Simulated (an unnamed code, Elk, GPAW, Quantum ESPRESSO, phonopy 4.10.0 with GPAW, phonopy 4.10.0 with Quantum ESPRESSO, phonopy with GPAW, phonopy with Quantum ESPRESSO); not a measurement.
## SrLi3 (Pm-3m): modes at Γ in several programs

Is this structure of SrLi3 (Pm-3m) stable at the zone centre, and do the programs agree?

Method: DFT PBE, plane waves, GBRV ultrasoft pseudopotentials (first level), in Quantum ESPRESSO 7.5.

Most raw output is cut from this account.

The structure was built from a prototype and need not be the compound's stable phase.

## (1) Starting point

It takes space group Pm-3m (No. 221, cubic). Conventional cell: a = 4.839 Å, b = 4.839 Å, c = 4.839 Å, α = 90.00°, β = 90.00°, γ = 90.00°. Nearest to Sr lie 12 Li at 3.42 Å. Nearest to Li lie 4 Sr at 3.42 Å and 8 Li at 3.42 Å. Farther neighbours are not listed.

## (2) A first look

A cheap run with smearing and empty bands tells whether the crystal has a gap, which sets the smearing width and the k meshes later on.

This step: DFT PBE, scalar-relativistic, plane waves, PAW; PAW set soft_1 (unnamed code).

The input, input.yaml:

```yaml
crystal:
  lattice:
    - [4.838578, 0.0, 0.0]
    - [0.0, 4.838578, 0.0]
    - [0.0, 0.0, 4.838578]
  atoms:
    - { symbol: Sr, position: [0.0, 0.0, 0.0] }
    - { symbol: Li, position: [0.0, 0.5, 0.5] }
    - { symbol: Li, position: [0.5, 0.0, 0.5] }
    - { symbol: Li, position: [0.5, 0.5, 0.0] }
kpoints:
  mp_grid: { grid: [4, 4, 4] }
hamiltonian:
  xc: pbe
  pseudopotentials: { kind: paw, paw: { folder: soft_1 } }
scf:
  occupations: { method: gaussian, width: 0.1 }
output:
  forces: true
  stress: true
  eigenvalues: true
```

Launch:

```console
dft run input.yaml --threads 2 --pin off --max-ram 5120MiB --backend cpu --events-out ev --progress --plain --runs-dir out
```

Wall time 13 s (2 threads of AMD EPYC 9R14 (Zen 4), shared host); peak memory 0.34 GiB; 2.3 s of CPU time.

Worked out from the results:

- pressure: 1.514 GPa
- volume per atom: 28.32 Å³
- gap on the k-mesh: 0 eV

No gap opens on this mesh, so smearing is kept; the start stands at 1.5 GPa.

## (3) Relaxing the cell, Quantum ESPRESSO PBE

A level has its own equilibrium cell, which is sought here; levels that aren't relaxed below take the first one's cell. Plane waves with GBRV ultrasoft potentials: the basis doesn't move with the atoms and converges with the cutoff.

This step: DFT PBE, plane waves, GBRV ultrasoft pseudopotentials (Quantum ESPRESSO 7.5).

The input, relax.py:

```python
import os
import numpy as np
from ase.io import read, write
from ase.calculators.espresso import Espresso, EspressoProfile
from ase.constraints import FixSymmetry
from ase.optimize import BFGS
from ase.filters import FrechetCellFilter

def calculator(label):
    return Espresso(profile=EspressoProfile(command='mpirun -n 2 pw.x -nk 2', pseudo_dir=os.path.abspath('pseudo')), directory=label,
                    pseudopotentials={'Sr': 'Sr.upf', 'Li': 'Li.upf'}, kpts=(10, 10, 10),
                    input_data=dict(ecutwfc=61.0, ecutrho=366.0, occupations='smearing', smearing='fd', degauss=0.00735, conv_thr=1e-10,
                                    mixing_beta=0.7, electron_maxstep=200, tprnfor=True, tstress=True))

atoms = read('POSCAR')
atoms.set_constraint(FixSymmetry(atoms, symprec=1e-3))
atoms.calc = calculator('relax')
opt = BFGS(FrechetCellFilter(atoms), trajectory='relax.traj')
if not opt.run(fmax=0.002, steps=80):
    raise RuntimeError('relaxation not converged')
print('cell', atoms.cell.cellpar().round(4), 'volume per atom', round(atoms.get_volume() / len(atoms), 4))
```

The input, POSCAR:

```
Sr Li
 1.0000000000000000
     4.8385780000000000    0.0000000000000000    0.0000000000000000
     0.0000000000000000    4.8385780000000000    0.0000000000000000
     0.0000000000000000    0.0000000000000000    4.8385780000000000
 Sr  Li 
   1   3
Direct
  0.0000000000000000  0.0000000000000000  0.0000000000000000
  0.0000000000000000  0.5000000000000000  0.5000000000000000
  0.5000000000000000  0.0000000000000000  0.5000000000000000
  0.5000000000000000  0.5000000000000000  0.0000000000000000
```

Launch:

```console
python relax.py
```

The steps of the relaxation:

```
step  energy less that of the first step (eV)  volume (Å³)
   1                                   0.0000       113.28
   2                                  -0.0032       113.61
   3                                  -0.0554       124.84
   4                                  -0.0556       125.64
```

```
conventional cell, symmetrised  before  after   change
                         a (Å)   4.839  5.009   +3.5 %
                         b (Å)   4.839  5.009   +3.5 %
                         c (Å)   4.839  5.009   +3.5 %
              volume (Å³/atom)   28.32  31.41  +10.9 %
```

The relaxed structure:

```
Sr Li
1.0
     5.00855    0.00000    0.00000
     0.00000    5.00855    0.00000
     0.00000    0.00000    5.00855
Sr Li
1 3
Cartesian
  0.0000 0.0000 0.0000
  0.0000 2.5043 2.5043
  2.5043 0.0000 2.5043
  2.5043 2.5043 0.0000
```

Numbers from this step:

```
volume per atom : 31.41 Å³
```

The cutoff is raised for this step, since the stress converges more slowly than the forces and a low one would shrink the cell.

## (4) Displaced cells, Quantum ESPRESSO PBE (own cell)

At the zone centre all cells move alike, so single atoms of the unit cell are moved, by 0.02 Å along the few directions that symmetry leaves unlike.

The input, forces.py:

```python
import os
import numpy as np
from ase.io import read, write
from ase.calculators.espresso import Espresso, EspressoProfile
from glob import glob

def calculator(label):
    return Espresso(profile=EspressoProfile(command='mpirun -n 2 pw.x -nk 2', pseudo_dir=os.path.abspath('pseudo')), directory=label,
                    pseudopotentials={'Sr': 'Sr.upf', 'Li': 'Li.upf'}, kpts=(10, 10, 10),
                    input_data=dict(ecutwfc=45.0, ecutrho=270.0, occupations='smearing', smearing='fd', degauss=0.00735, conv_thr=1e-10,
                                    mixing_beta=0.7, electron_maxstep=200, tprnfor=True, tstress=False))

forces = []
for name in sorted(glob('POSCAR-*')):
    atoms = read(name, format='vasp')
    atoms.calc = calculator(name.replace('POSCAR', 'disp'))
    forces.append(atoms.get_forces())
    print(name, 'energy', round(atoms.get_potential_energy(), 6), 'eV  largest force', round(float(abs(forces[-1]).max()), 5), 'eV/A', flush=True)
np.save('forces.npy', np.array(forces))
```

The input, POSCAR:

```
Sr Li
 1.0000000000000000
     5.0085459999999999    0.0000000000000000    0.0000000000000000
     0.0000000000000000    5.0085459999999999    0.0000000000000000
     0.0000000000000000    0.0000000000000000    5.0085459999999999
 Sr  Li 
   1   3
Direct
  0.0000000000000000  0.0000000000000000  0.0000000000000000
  0.0000000000000000  0.5000000000000000  0.5000000000000000
  0.5000000000000000  0.0000000000000000  0.5000000000000000
  0.5000000000000000  0.5000000000000000  0.0000000000000000
```

The input, displace.py:

```python
import phonopy
from phonopy.interface.calculator import read_crystal_structure, write_supercells_with_displacements

cell, info = read_crystal_structure('POSCAR', interface_mode='vasp')
ph = phonopy.Phonopy(cell, supercell_matrix=[1, 1, 1], primitive_matrix='P')
ph.generate_displacements(distance=0.02)
write_supercells_with_displacements('vasp', ph.supercell, ph.supercells_with_displacements)
ph.save('phonopy_disp.yaml')
print(len(ph.supercells_with_displacements), 'displaced supercells of', len(ph.supercell), 'atoms')
```

Launch:

```console
python displace.py
python forces.py
```

The largest force components lie between 0.020 and 0.040 eV/Å. The forces are taken at 45 Ry, well under the cutoff of the relaxation, so they carry a larger basis error.

## (5) From forces to phonons, Quantum ESPRESSO PBE (own cell)

Forces over shifts give the constants, symmetry fills in the rest, and the drift of the forces is removed so that the acoustic modes vanish at Γ.

The input, phonons.py:

```python
import numpy as np
import phonopy

ph = phonopy.load('phonopy_disp.yaml', produce_fc=False, is_nac=False)
f = np.load('forces.npy')
ph.forces = f - f.mean(axis=1, keepdims=True)
ph.produce_force_constants()
ph.symmetrize_force_constants()
ph.run_qpoints([[0, 0, 0]])
print('THz', np.round(ph.qpoints.frequencies[0], 3))
ph.set_irreps([0, 0, 0], degeneracy_tolerance=0.05)
ph.show_irreps()
```

Launch:

```console
python phonons.py
```

Numbers from this step:

| Property | Result |
| --- | --- |
| highest optical zone-centre mode (no LO-TO term) | 249.6 cm⁻¹ |
| lowest optical zone-centre mode | 30.68 cm⁻¹ |

No LO-TO term; unit eigenvectors of the mass-weighted matrix. The modes at Γ (shares of kinetic energy by element, %):

```
mode  frequency (cm⁻¹)  symmetry  Sr %  Li %
   1               0.0       T1u    81    19
   2               0.0       T1u    81    19
   3               0.0       T1u    81    19
   4              30.7       T1u     8    92
   5              30.7       T1u     8    92
   6              30.7       T1u     8    92
   7             231.3       T1u    12    88
   8             231.3       T1u    12    88
   9             231.3       T1u    12    88
  10             249.6       T2u     0   100
  11             249.6       T2u     0   100
  12             249.6       T2u     0   100
```

Displacements in mode 6 (30.7 cm⁻¹), the largest set to 1:
```
Sr1  0.01  0.00 -0.08
Li2 -0.13  0.00  0.01
Li3  0.00  0.05  0.01
Li4  0.00  0.00  1.00
```

Displacements in mode 10 (249.6 cm⁻¹), the largest set to 1:
```
Sr1  0.00  0.00  0.00
Li2  0.00  0.17  1.00
Li3  0.01  0.00 -1.00
Li4 -0.01 -0.17  0.00
```

The lowest optical mode at Γ lies at 31 cm⁻¹.

## (6) Forces on displaced atoms, GPAW PBE

Plane waves don't move with the atoms and converge with the cutoff; the PAW setups add fixed atomic parts.

This step: DFT PBE, scalar-relativistic, plane waves, GPAW PAW setups (GPAW 26.7.0).

The input, forces.py:

```python
import os
import numpy as np
from ase.io import read, write
from gpaw import GPAW, PW, FermiDirac
from glob import glob
from ase.parallel import parprint, world

def calculator(label):
    return GPAW(mode=PW(650), xc='PBE', kpts={'size': (8, 8, 8), 'gamma': True}, occupations=FermiDirac(0.1),
                convergence={'forces': 1e-4, 'density': 1e-7}, maxiter=200, txt=label + '.txt')

forces = []
for name in sorted(glob('POSCAR-*')):
    atoms = read(name, format='vasp')
    atoms.calc = calculator(name.replace('POSCAR', 'disp'))
    forces.append(atoms.get_forces())
    parprint(name, 'energy', round(atoms.get_potential_energy(), 6), 'eV  largest force', round(float(abs(forces[-1]).max()), 5), 'eV/A', flush=True)
if world.rank == 0:
    np.save('forces.npy', np.array(forces))
```

POSCAR is that of step 4.

displace.py is that of step 4.

Launch:

```console
python displace.py
mpirun -n 2 gpaw python forces.py
```

Worked out from the results:

```yaml
net_force_left_over_by_displaced_cell: 0, 0 eV/Å
```

The largest force components lie between 0.020 and 0.041 eV/Å.

## (7) From forces to phonons, GPAW PBE

phonons.py is that of step 5.

Launch:

```console
python phonons.py
```

Numbers from this step:

- highest optical zone-centre mode (no LO-TO term): 250.9 cm⁻¹
- lowest optical zone-centre mode: 36.71 cm⁻¹

No LO-TO term; unit eigenvectors of the mass-weighted matrix. Modes at Γ, with each element's share of the kinetic energy:

```
mode  frequency (cm⁻¹)  symmetry  Sr %  Li %
   1               0.0       T1u    81    19
   2               0.0       T1u    81    19
   3               0.0       T1u    81    19
   4              36.7       T1u     8    92
   5              36.7       T1u     8    92
   6              36.7       T1u     8    92
   7             232.8       T1u    12    88
   8             232.8       T1u    12    88
   9             232.8       T1u    12    88
  10             250.9       T2u     0   100
  11             250.9       T2u     0   100
  12             250.9       T2u     0   100
```

The highest optical mode goes from 249.6 cm⁻¹ in the first level to 250.9 cm⁻¹ in the same cell.

## (8) The two compared: Quantum ESPRESSO PBE GBRV ultrasoft 45 (own cell) and GPAW PBE 650

Both runs label their modes, so like is set beside like.

Numbers from this step:

```yaml
root_mean_square_difference: 3.66 cm⁻¹
largest_difference: 6.03 cm⁻¹
```

Optical modes, paired by symmetry label. Frequencies side by side, by row:

```
q (reciprocal lattice)  mode  Quantum ESPRESSO PBE GBRV ultrasoft 45 (own cell) (cm⁻¹)  GPAW PBE 650 (cm⁻¹)
                 0 0 0     4                                                     30.68                36.71
                 0 0 0     5                                                     30.68                36.71
                 0 0 0     6                                                     30.68                36.71
                 0 0 0     7                                                     231.3                232.8
                 0 0 0     8                                                     231.3                232.8
                 0 0 0     9                                                     231.3                232.8
                 0 0 0    10                                                     249.6                250.9
                 0 0 0    11                                                     249.6                250.9
                 0 0 0    12                                                     249.6                250.9
```

The largest difference on the solved modes is 6.0 cm⁻¹, 2.4 % of the first level's highest frequency, on a mode that goes from 31 to 37 cm⁻¹.

## (9) Forces on displaced atoms, GPAW PBE dzp

Atomic orbitals (dzp) on a grid make a smaller and less complete basis than plane waves.

This step: DFT PBE, scalar-relativistic, numerical atomic orbitals (dzp), GPAW PAW setups (GPAW 26.7.0).

Changes to forces.py since step 6:

```diff
@@ -3,3 +3,3 @@
 from ase.io import read, write
-from gpaw import GPAW, PW, FermiDirac
+from gpaw import GPAW, FermiDirac
 from glob import glob
@@ -8,4 +8,4 @@
 def calculator(label):
-    return GPAW(mode=PW(650), xc='PBE', kpts={'size': (8, 8, 8), 'gamma': True}, occupations=FermiDirac(0.1),
-                convergence={'forces': 1e-4, 'density': 1e-7}, maxiter=200, txt=label + '.txt')
+    return GPAW(mode='lcao', basis='dzp', h=0.14, xc='PBE', kpts={'size': (8, 8, 8), 'gamma': True},
+                occupations=FermiDirac(0.1), convergence={'density': 1e-7}, maxiter=200, txt=label + '.txt')
```

POSCAR is that of step 6.

displace.py is that of step 6.

Launch:

```console
python displace.py
mpirun -n 2 gpaw python forces.py
```

Hardware: 2 MPI ranks.

The run was cut off at its time limit.

The time allotted to this level ran out, so this level gives no phonons.

## (10) Forces on displaced atoms, Elk PBE

An all-electron basis needs no pseudopotential; its forces carry a basis error. Each shift is made both ways, which removes forces left at rest.

This step: DFT PBE, all-electron LAPW, scalar-relativistic valence (Elk 11.2.3 (patched)).

The input, forces.py:

```python
import os
import numpy as np
from ase.io import read, write
from ase.calculators.elk import ELK, ElkProfile
from glob import glob

def calculator(label):
    return ELK(profile=ElkProfile(command='elk', sppath=os.path.abspath('species') + '/'), directory=label, tasks=[0], xctype=20, ngridk=np.array((8, 8, 8)),
               rgkmax=7.0, gmaxvr=14.0, lmaxo=8, lmaxapw=10, stype=3, swidth=0.00367, epspot=1e-8, epsengy=1e-6, maxscl=200, mixtype=3, nempty=6)

forces = []
for name in sorted(glob('POSCAR-*')):
    atoms = read(name, format='vasp')
    atoms.calc = calculator(name.replace('POSCAR', 'disp'))
    forces.append(atoms.get_forces())
    print(name, 'energy', round(atoms.get_potential_energy(), 6), 'eV  largest force', round(float(abs(forces[-1]).max()), 5), 'eV/A', flush=True)
np.save('forces.npy', np.array(forces))
```

POSCAR is that of step 9.

Changes to displace.py since step 9:

```diff
@@ -5,3 +5,3 @@
 ph = phonopy.Phonopy(cell, supercell_matrix=[1, 1, 1], primitive_matrix='P')
-ph.generate_displacements(distance=0.02)
+ph.generate_displacements(distance=0.03, is_plusminus=True)
 write_supercells_with_displacements('vasp', ph.supercell, ph.supercells_with_displacements)
```

Launch:

```console
python displace.py
OMP_NUM_THREADS=2 python forces.py
```

Hardware: 2 threads.

The run was cut off at its time limit.

The time allotted to this level ran out, so this level gives no phonons.

## (11) The ladder

Results are set side by side.

Optical modes at the zone centre, no LO-TO term. Levels:

```
                                            level  volume (Å³/atom)  highest (cm⁻¹)  median (cm⁻¹)  lowest optical (cm⁻¹)  imaginary modes
Quantum ESPRESSO PBE GBRV ultrasoft 45 (own cell)             31.41           249.6          231.3                   30.7                0
                                     GPAW PBE 650             31.41           250.9          232.8                   36.7                0
```

The highest mode spans 249.6 to 250.9 cm⁻¹ over the rows.

## (12) Results

```yaml
space_group_after_relaxation: Pm-3m
highest_and_lowest_optical_mode_quantum_espresso_pbe_gbrv_ultrasoft_45_own_cell: 250 and 31 cm⁻¹
highest_and_lowest_optical_mode_gpaw_pbe_650: 251 and 37 cm⁻¹
highest_optical_zone_centre_mode_no_lo_to_term_first_level: 249.6 cm⁻¹
```

What this shows: With Quantum ESPRESSO PBE the optical modes of SrLi3 at the zone centre run from 31 to 250 cm⁻¹, so it is stable at Γ. In the first level's cell, GPAW PBE 650 misses Quantum ESPRESSO PBE GBRV ultrasoft 45 by 1.5 % of its highest frequency (root mean square). The levels ran on unlike k meshes (10×10×10 and 8×8×8), which enters the differences in a metal. No phonons were obtained from GPAW PBE dzp and Elk PBE. No row of the table has an imaginary mode at the zone centre; other wavevectors were not solved. These are harmonic frequencies at zero temperature: anharmonic shifts and linewidths and thermal expansion are left out. In a metal the frequencies hang on the k mesh and the smearing, most of all near Kohn anomalies. The runs are without spin polarisation, although the cell has an odd electron count or an open d or f shell, so a magnetic state was not tested. The structure is a hypothetical one, built on a prototype. The electrons are smeared by 0.1 eV in the forces, which acts like an electron temperature; in a metal or semimetal, modes can move by several per cent with it and with the k mesh.

[Host names and launcher messages were left out of these logs when they were recorded.]

[Logs are printed without paths, hosts, clocks, repeated set-up lines and the standing remarks that a program may print on its own settings, such as how far it seeks lower states.]

[Hosts, paths, dates, database ids (printed as entryN), source tags and the programs' standing remarks are cut or masked in the printed files.]
